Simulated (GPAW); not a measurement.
# Core-hole calculation of the Y L₃ edge in YSe (Fm-3m)

Aim: the near-edge shape at the Y L₃ edge of YSe (Fm-3m), and what the core hole does to it.

Main program and level: GPAW 26.7.0; X-ray absorption from dipole matrix elements to empty bands, plane-wave PAW LDA.

### 1. Set-up

The structure is cubic, space group Fm-3m (No. 225). The conventional cell has a = 5.703 Å, b = 5.703 Å, c = 5.703 Å, α = 90.00°, β = 90.00°, γ = 90.00°. Nearest to Y lie 6 Se at 2.85 Å. Nearest to Se lie 6 Y at 2.85 Å. Farther neighbours and most contacts between anions are not listed.

Coordinates:

```cif
data_structure
_symmetry_space_group_name_H-M 'Fm-3m'
_symmetry_Int_Tables_number 225
_cell_length_a 5.7030
_cell_length_b 5.7030
_cell_length_c 5.7030
_cell_angle_alpha 90.000
_cell_angle_beta 90.000
_cell_angle_gamma 90.000
_cell_volume 185.49
loop_
_atom_site_label
_atom_site_type_symbol
_atom_site_symmetry_multiplicity
_atom_site_Wyckoff_symbol
_atom_site_fract_x
_atom_site_fract_y
_atom_site_fract_z
_atom_site_occupancy
Y1 Y 4 b 0.50000 0.00000 0.00000 1
Se1 Se 4 a 0.00000 0.00000 0.00000 1
```

### 2. The field without a hole

A plain self-consistent run shows whether there is a gap, which decides the set-up of the core-hole run.

scf.py reads:

```python
import numpy as np
from ase import Atoms
from ase.parallel import parprint, paropen
from gpaw import GPAW, PW, FermiDirac, Mixer, MixerDif, setup_paths
from gpaw.test import gen
setup_paths.insert(0, '.')
gen('Y', name='nch2p', xcname='LDA', corehole=(2, 1, 0), write_xml=True)
from gpaw.mpi import world
world.barrier()

atoms = Atoms('YSe',
    cell=[[0, 2.8515, 2.8515],
     [2.8515, 0, 2.8515],
     [2.8515, 2.8515, 0]],
    scaled_positions=[[0.5, 0.5, 0.5],
     [0, 0, 0]],
    pbc=True)
atoms.calc = calc = GPAW(legacy_gpaw=True, mode=PW(430), xc='LDA', setups={0: 'nch2p'},
    kpts={'size': (8, 8, 8), 'gamma': True}, occupations=FermiDirac(0.05),
    charge=0, mixer=Mixer(0.1, 5, 50), maxiter=150,
    convergence={'density': 0.0001}, txt='scf.txt')
energy = atoms.get_potential_energy() + calc.get_reference_energy()
ef = calc.get_fermi_level()
out = dict(energy=energy, fermi=ef, forces=atoms.get_forces().tolist())
parprint(f'all-electron energy {energy:.4f} eV, Fermi level {ef:.4f} eV')
ev = np.array([[calc.get_eigenvalues(k, s) for k in range(len(calc.get_ibz_k_points()))] for s in range(calc.get_number_of_spins())])
out['homo'], out['lumo'], out['counts'] = ev[ev < ef].max(), ev[ev > ef].min(), sorted(set((ev < ef).sum((0, 2)).tolist()))
out['filled'] = (ev[:, 0] < ef).sum(1).tolist()
import json
with paropen('out.json', 'w') as f:
    json.dump(out, f)
```

Launch:

```
$ OMP_NUM_THREADS=1 mpirun -n 4 gpaw python scf.py
```

Numbers of over 12 decimals in the logs are rounded to 6 here.

Output:

```text
Input parameters:
  convergence: {density: 0.0001}
  kpts: {gamma: True,
         size: (8, 8, 8)}
  maxiter: 150
  mixer: {backend: pulay,
          beta: 0.1,
          method: separate,
          nmaxold: 5,
          weight: 50}
  mode: {ecut: 430.0,
         name: pw}
  occupations: {fixmagmom: False,
                name: fermi-dirac,
                width: 0.05}
  setups: {0: nch2p}

Initialize ...

[... PAW data sets ...]

Reference energy: -158005.060064  # eV

Spin-paired calculation

[... convergence settings ...]
Symmetries present (total): 48
  [... symmetry matrices ...]

512 k-points: 8 x 8 x 8 Monkhorst-Pack grid + [1/16,1/16,1/16]
29 k-points in the irreducible part of the Brillouin zone
       k-points in crystal coordinates                weights
   0:     0.00000000    0.00000000    0.00000000          1/512
   1:     0.12500000    0.12500000    0.00000000          6/512
   2:     0.12500000    0.12500000    0.12500000          8/512
   3:     0.25000000    0.12500000    0.12500000         12/512
   4:     0.25000000    0.25000000    0.00000000          6/512
   5:     0.25000000    0.25000000    0.12500000         24/512
   6:     0.25000000    0.25000000    0.25000000          8/512
   7:     0.37500000    0.25000000   -0.37500000         24/512
   8:     0.37500000    0.25000000    0.12500000         24/512
   9:     0.37500000    0.25000000    0.25000000         24/512
          ...
  28:     0.50000000    0.50000000    0.50000000          4/512

Wave functions: Plane wave expansion
  Cutoff energy: 430.000 eV
  Number of coefficients (min, max): 923, 960
  Pulay-stress correction: 0.000000 eV/Ang^3 (de/decut=0.000000)
  Using FFTW library
  Wavefunction extrapolation:
    Improved wavefunction reuse through dual PAW basis

Occupation numbers: Fermi-Dirac:
  width: 0.0500  # eV

Eigensolver
   Davidson(niter=2)

Densities:
  Coarse grid: 20*20*20 grid
  Fine grid: 40*40*40 grid
  Total Charge: 0.000000

Density mixing:
  Method: separate
  Backend: pulay
  Linear mixing parameter: 0.1
  old densities: 5
  Width of damping distribution: 1.1
  Damping of long wavelength oscillations: 50

[... Hamiltonian set-up ...]
Number of atoms: 2
Number of atomic orbitals: 17
Number of bands in calculation: 15
Number of valence electrons: 17
Bands to converge: occupied

... initialized

Initializing position-dependent things.

Density initialized from atomic densities
Creating initial wave functions:
  15 bands from LCAO basis set

                Y

       Se

Atomic positions and initial magnetic moments

Positions:
   0 Y      2.851500    2.851500    2.851500    ( 0.0000,  0.0000,  0.0000)
   1 Se     0.000000    0.000000    0.000000    ( 0.0000,  0.0000,  0.0000)

Unit cell:
           periodic     x           y           z      points  spacing
  1. axis:    yes    0.000000    2.851500    2.851500    20     0.1646
  2. axis:    yes    2.851500    0.000000    2.851500    20     0.1646
  3. axis:    yes    2.851500    2.851500    0.000000    20     0.1646

  Lengths:   4.032630   4.032630   4.032630
  Angles:   60.000000  60.000000  60.000000

Effective grid spacing dv^(1/3) = 0.1796

iter:   1   -13.285934
iter:   2   -13.261839   -1.72  -1.37
iter:   3   -13.205719   -2.03  -1.43
iter:   4   -13.205145   -3.53  -1.75
iter:   5   -13.205533c  -3.22  -1.76
iter:   6   -13.205025c  -3.79  -2.51
iter:   7   -13.204833c  -4.55  -3.10
iter:   8   -13.204776c  -4.97  -3.05
iter:   9   -13.204779c  -5.78  -3.69
iter:  10   -13.204783c  -6.45  -3.66
iter:  11   -13.204779c  -6.92  -4.06c
iter:  12   -13.204780c  -7.93c -4.79c

Converged after 12 iterations.

Dipole moment: (-0.000000, -0.000000, -0.000000) |e|*Ang

Energy contributions relative to reference atoms: (reference = -158005.060064)

Kinetic:        +11.691408
Potential:      -10.413785
External:        +0.000000
XC:             -14.237243
Entropy (-ST):   -0.011854
Local:           -0.239232
SIC:             +0.000000
--------------------------
Free energy:    -13.210707
Extrapolated:   -13.204780

Showing only first 2 kpts
 Kpt  Band  Eigenvalues  Occupancy
  0     6      6.30688    2.00000
  0     7      6.30688    2.00000
  0     8      9.04420    1.97760
  0     9      9.04420    1.97760

  1     6      5.99371    2.00000
  1     7      5.99371    2.00000
  1     8      8.63804    1.99999
  1     9      9.82655    0.00003

Fermi level: 9.26823

No gap
No difference between direct/indirect transitions

Forces in eV/Ang:
  0 Y     0.00000    0.00000   -0.00000
  1 Se    0.00000   -0.00000   -0.00000
Scalar-relativistic atomic LDA calculation for Y (Yttrium, Z=39)
Core hole in 2p state (2p occupation: 6.0)
750 radial gridpoints.
|------------------------------------------------|
|------------------------------------------------|
[... the atom generator's iteration count ...]

Energy contributions:
-------------------------
Kinetic:    +3468.645094
XC:          -105.479064
Potential:  -6743.658531
-------------------------
Total:      -3380.492502

state      eigenvalue         ekin         rmax
-----------------------------------------------
1s^2.0 :  -618.543443   785.386613        0.025
2s^2.0 :   -84.799187   156.853497        0.141
2p^6.0 :   -75.594584   151.889632        0.113
3s^2.0 :   -13.512336    39.809453        0.422
3p^6.0 :   -10.520490    36.681922        0.416
3d^10.0:    -5.564517    31.548104        0.361
4s^2.0 :    -1.763072     8.054635        1.128
4p^6.0 :    -1.027192     6.241997        1.244
4d^1.0 :    -0.097195     2.169838        1.804
5s^2.0 :    -0.155371     0.952255        3.320
5p^0.0 :    -0.054980     0.500247        4.410
-----------------------------------------------
(units: Bohr and Hartree)

Generating PAW setup
Kinetic energy of the core from tauc = 3468.026130082391
Cutoffs:
rc(s)=2.510
rc(p)=2.490
rc(d)=2.430
rc(vbar)=2.450
rc(comp)=2.410
rc(nct)=2.510

Kinetic energy of the core states: 3411.009492
Charge: 0.0
Core electrons: 28.0
Valence electrons: 11.0
Pseudo-core charge: 0.003786
Shape function alpha=1.722
Pseudo-electron charge 7.472037
state    eigenvalue         norm
--------------------------------
4s(2) :    -1.763072     0.685202
5s(2) :    -0.155371     0.971849
4p(6) :    -1.027192     0.548140
5p(0) :    -0.054980     0.976393
4d(1) :    -0.097195     0.865310
*d    :     0.902805
--------------------------------

Diagonalizing with gridspacing h=0.050

state   all-electron     PAW
-------------------------------
4s:      -1.763072    -1.763529
4p:      -1.027192    -1.027856
4d:      -0.097195    -0.097523
*f:                    0.059866
-------------------------------
all-electron energy -158018.2648 eV, Fermi level 9.2682 eV
```

Run time: 4.3 s. Hardware: 4 MPI ranks of Arm Neoverse V2, shared host; peak memory 0.17 GiB.

The mesh shows no gap, so the system is treated as a metal and the core electron is put at the Fermi level (neutral cell).

### 3. Spectrum without a core hole, Y atom 1

This cheap baseline ignores the attraction of the hole: it shows the absorber's empty states as they are in the ground state. The data set with a hole of occupation 0 only carries the core orbital.

The absorber has 6 Se at 2.85 Å (octahedral, site symmetry m-3m).

xas.py reads:

```python
import numpy as np
from ase import Atoms
from ase.parallel import parprint, paropen
from gpaw import GPAW, PW, FermiDirac, Mixer, MixerDif, setup_paths
from gpaw.test import gen
setup_paths.insert(0, '.')
gen('Y', name='nch2p', xcname='LDA', corehole=(2, 1, 0), write_xml=True)
from gpaw.mpi import world
world.barrier()

atoms = Atoms('YSe',
    cell=[[0, 2.8515, 2.8515],
     [2.8515, 0, 2.8515],
     [2.8515, 2.8515, 0]],
    scaled_positions=[[0.5, 0.5, 0.5],
     [0, 0, 0]],
    pbc=True)
atoms.calc = calc = GPAW(legacy_gpaw=True, mode=PW(430), xc='LDA', setups={0: 'nch2p'},
    kpts={'size': (10, 10, 10), 'gamma': True}, occupations=FermiDirac(0.1),
    charge=0, mixer=Mixer(0.1, 5, 50), maxiter=150,
    convergence={'density': 0.0001}, txt='scf.txt')
energy = atoms.get_potential_energy() + calc.get_reference_energy()
ef = calc.get_fermi_level()
out = dict(energy=energy, fermi=ef, forces=atoms.get_forces().tolist())
parprint(f'all-electron energy {energy:.4f} eV, Fermi level {ef:.4f} eV')
ev = np.array([[calc.get_eigenvalues(k, s) for k in range(len(calc.get_ibz_k_points()))] for s in range(calc.get_number_of_spins())])
out['homo'], out['lumo'], out['counts'] = ev[ev < ef].max(), ev[ev > ef].min(), sorted(set((ev < ef).sum((0, 2)).tolist()))
out['filled'] = (ev[:, 0] < ef).sum(1).tolist()

from ase.units import Ha
from gpaw.xas import dipole_matrix_elements
nb = int(calc.get_number_of_electrons() / 2) + 36
top = nb
nscf = calc.fixed_density(kpts={'size': (8, 8, 8), 'gamma': True},
    convergence={'eigenstates': 1.0}, txt='nscf.txt')
nscf.diagonalize_full_hamiltonian(nbands=nb)
cell = atoms.cell.array
ops = [cell.T @ U.T @ np.linalg.inv(cell.T) for U in nscf.wfs.kd.symmetry.op_scc]
E = np.arange(-25, 34, 0.1)
fwhm = np.interp(E, [4, 25], [1.5, 3.5])
Y, X, zero, highest = 0, 0, 1e9, 1e9
for spin in range(nscf.get_number_of_spins()):
    wfs = nscf.wfs
    A = dipole_matrix_elements(wfs.setups[0])
    eps = np.zeros((wfs.kd.nibzkpts, nb))
    d = np.zeros((3, A.shape[1], wfs.kd.nibzkpts, nb), complex)
    for kpt in wfs.kpt_u:
        if kpt.s == spin and 0 in kpt.P_ani:
            eps[kpt.k] = kpt.eps_n * Ha
            d[:, :, kpt.k] = (kpt.weight * wfs.nspins / 2) ** 0.5 * np.inner(A, kpt.P_ani[0])
    world.sum(eps)
    world.sum(d)
    T = np.einsum('amkn,bmkn->abkn', d, d.conj()).real
    T = sum(np.einsum('ai,ijkn,bj->abkn', R, T, R) for R in ops) / len(ops)
    empty = eps > ef
    zero, highest = min(zero, eps[empty].min()), min(highest, eps[:, top - 1].min())
    lines = [(eps, T, empty)] if spin == 0 else lines + [(eps, T, empty)]
for eps, T, empty in lines:
    f = np.einsum('aakn->akn', T).reshape(3, -1)
    x = eps.ravel() - zero
    w = np.interp(x, E, fwhm) / 2.35482
    g = np.exp(-0.5 * ((E[:, None] - x) / w) ** 2) / (w * (2 * np.pi) ** 0.5)
    Y = Y + (f * empty.ravel()) @ g.T
    X = X + (f * ~empty.ravel()) @ g.T
out.update(E=E.round(2).tolist(), xas=Y.tolist(), xes=X.tolist(), zero=zero, valid=highest - zero, nk=len(eps), nb=nb)
for i in range(0, len(E), 10):
    parprint(f'{E[i]:7.2f}', *(f'{v:10.3e}' for v in Y[:, i]))
import json
with paropen('out.json', 'w') as f:
    json.dump(out, f)
```

Launch:

```
$ OMP_NUM_THREADS=1 mpirun -n 4 gpaw python xas.py
```

Output:

```text
Input parameters:
  convergence: {density: 0.0001}
  kpts: {gamma: True,
         size: (10, 10, 10)}
  maxiter: 150
  mixer: {backend: pulay,
          beta: 0.1,
          method: separate,
          nmaxold: 5,
          weight: 50}
  mode: {ecut: 430.0,
         name: pw}
  occupations: {fixmagmom: False,
                name: fermi-dirac,
                width: 0.1}
  setups: {0: nch2p}

Initialize ...

[...]
*d    :     0.902805
--------------------------------

Diagonalizing with gridspacing h=0.050

state   all-electron     PAW
-------------------------------
4s:      -1.763072    -1.763529
4p:      -1.027192    -1.027856
4d:      -0.097195    -0.097523
*f:                    0.059866
-------------------------------
all-electron energy -158018.2716 eV, Fermi level 9.3045 eV
[...]
32.00  1.126e-05  1.126e-05  1.126e-05
  33.00  1.107e-05  1.107e-05  1.107e-05
[key lines of the parts left out:]
Converged after 12 iterations.
Dipole moment: (-0.000000, -0.000000, -0.000000) |e|*Ang
Free energy:    -13.228755
Fermi level: 9.30447
```

Elapsed: 21 s, on 4 MPI ranks; peak memory 0.28 GiB.

The Y L₃ spectrum, Y atom 1, no core hole (energy from the lowest empty level; intensity scaled to a mean of 1 over the first 20 eV):

```
E (eV)  intensity
  -2.0       0.00
  -1.0       0.05
   0.0       0.48
   1.0       1.48
   2.0       2.86
   3.0       3.03
   4.0       1.33
   5.0       0.75
   6.0       0.86
   7.0       1.07
   8.0       1.00
   9.0       0.69
  10.0       0.60
  11.0       0.69
  12.0       0.60
  13.0       0.49
  14.0       0.54
  15.0       0.70
  16.0       0.79
  17.0       0.73
  18.0       0.60
  19.0       0.52
  20.0       0.51
  21.0       0.52
  22.0       0.52
  23.0       0.55
  24.0       0.60
  25.0       0.68
  26.0       0.75
  27.0       0.76
  28.0       0.72
  29.0       0.67
  30.0       0.62
  31.0       0.57
  32.0       0.52
```

Main maxima below 30 eV (height): 2.6 eV (3.28), 7.4 eV (1.09), 11.0 eV (0.69), 16.0 eV (0.79) and 26.6 eV (0.77). At an L edge the dipole rule selects empty d (and weakly s) states on the absorber, and the strong line at the onset measures the empty part of its d band.

The same matrix elements for filled bands give the Y L₃ emission of Y atom 1 (ground-state approximation; energy from the lowest empty level, largest value 1):

```
E (eV)  emission
-24.00      0.00
-23.25      0.00
-22.50      0.00
-21.75      0.00
-21.00      0.00
-20.25      0.00
-19.50      0.00
-18.75      0.00
-18.00      0.00
-17.25      0.00
-16.50      0.00
-15.75      0.01
-15.00      0.03
-14.25      0.04
-13.50      0.01
-12.75      0.00
-12.00      0.00
-11.25      0.00
-10.50      0.00
 -9.75      0.00
 -9.00      0.00
 -8.25      0.00
 -7.50      0.04
 -6.75      0.17
 -6.00      0.39
 -5.25      0.75
 -4.50      0.87
 -3.75      0.41
 -3.00      0.11
 -2.25      0.19
 -1.50      0.57
 -0.75      0.97
  0.00      0.79
  0.75      0.23
  1.50      0.02
  2.25      0.00
  3.00      0.00
```

Emission maxima: -4.8 eV (0.91) and -0.6 eV (1.00).

### 4. Reference energy of the supercell

The photon energy needs a difference of total energies, so the cell and mesh of the coming hole run are first run without a hole.

Changes to scf.py since step 2:

```diff
@@ -10,11 +10,21 @@
 
-atoms = Atoms('YSe',
-    cell=[[0, 2.8515, 2.8515],
-     [2.8515, 0, 2.8515],
-     [2.8515, 2.8515, 0]],
-    scaled_positions=[[0.5, 0.5, 0.5],
-     [0, 0, 0]],
+atoms = Atoms('Y6Se6',
+    cell=[[-5.703, -2.8515, -2.8515],
+     [5.703, -2.8515, -2.8515],
+     [-2.8515, -5.703, 2.8515]],
+    scaled_positions=[[0.25, 0.75, 0],
+     [0.75, 0.25, 0],
+     [0.58333333, 0.75, 0.33333333],
+     [0.08333333, 0.25, 0.33333333],
+     [0.91666667, 0.75, 0.66666667],
+     [0.41666667, 0.25, 0.66666667],
+     [0, 0, 0],
+     [0.5, 0.5, 0],
+     [0.33333333, 0, 0.33333333],
+     [0.83333333, 0.5, 0.33333333],
+     [0.66666667, 0, 0.66666667],
+     [0.16666667, 0.5, 0.66666667]],
     pbc=True)
 atoms.calc = calc = GPAW(legacy_gpaw=True, mode=PW(430), xc='LDA', setups={0: 'nch2p'},
-    kpts={'size': (8, 8, 8), 'gamma': True}, occupations=FermiDirac(0.05),
+    kpts={'size': (4, 4, 4), 'gamma': True}, occupations=FermiDirac(0.1),
     charge=0, mixer=Mixer(0.1, 5, 50), maxiter=150,
```

Launch:

```
$ OMP_NUM_THREADS=1 mpirun -n 4 gpaw python scf.py
```

Output:

```text
Input parameters:
  convergence: {density: 0.0001}
  kpts: {gamma: True,
         size: (4, 4, 4)}
  maxiter: 150
  mixer: {backend: pulay,
          beta: 0.1,
          method: separate,
          nmaxold: 5,
          weight: 50}
  mode: {ecut: 430.0,
         name: pw}
  occupations: {fixmagmom: False,
                name: fermi-dirac,
                width: 0.1}
  setups: {0: nch2p}

Initialize ...

[...]
5s(2) :    -0.155371     0.971849
4p(6) :    -1.027192     0.548140
5p(0) :    -0.054980     0.976393
4d(1) :    -0.097195     0.865310
*d    :     0.902805
--------------------------------

Diagonalizing with gridspacing h=0.050

state   all-electron     PAW
-------------------------------
4s:      -1.763072    -1.763529
4p:      -1.027192    -1.027856
4d:      -0.097195    -0.097523
*f:                    0.059866
-------------------------------
all-electron energy -948109.6802 eV, Fermi level 9.2520 eV
[key lines of the parts left out:]
Converged after 21 iterations.
Dipole moment: (0.000000, 0.000000, 0.000000) |e|*Ang
Free energy:    -79.407102
Fermi level: 9.25205
```

It took 80 s on 4 MPI ranks; peak memory 0.33 GiB; 5.4 min of CPU time.

Reference energy: -948109.680 eV with the cores included.

(Part 1 of 3 ends here.)

[Banner, clock and machine lines of the logs are left out without a mark of their own.]

[Logs are printed without paths, hosts, clocks, repeated set-up lines and the standing remarks that a program may print on its own settings, such as how far it seeks lower states.]

[Hosts, paths, dates, database ids (printed as entryN), source tags and the programs' standing remarks are cut or masked in the printed files.]

[Lists of maxima count a maximum above −3 eV only where it reaches 4 % of the highest in the window and stands out from its surroundings by 2 % of it (1.5 % where it reaches 55 %); shoulders and weaker maxima are passed over, and of the rest the first, up to two pre-edge ones and the few strongest are named.]
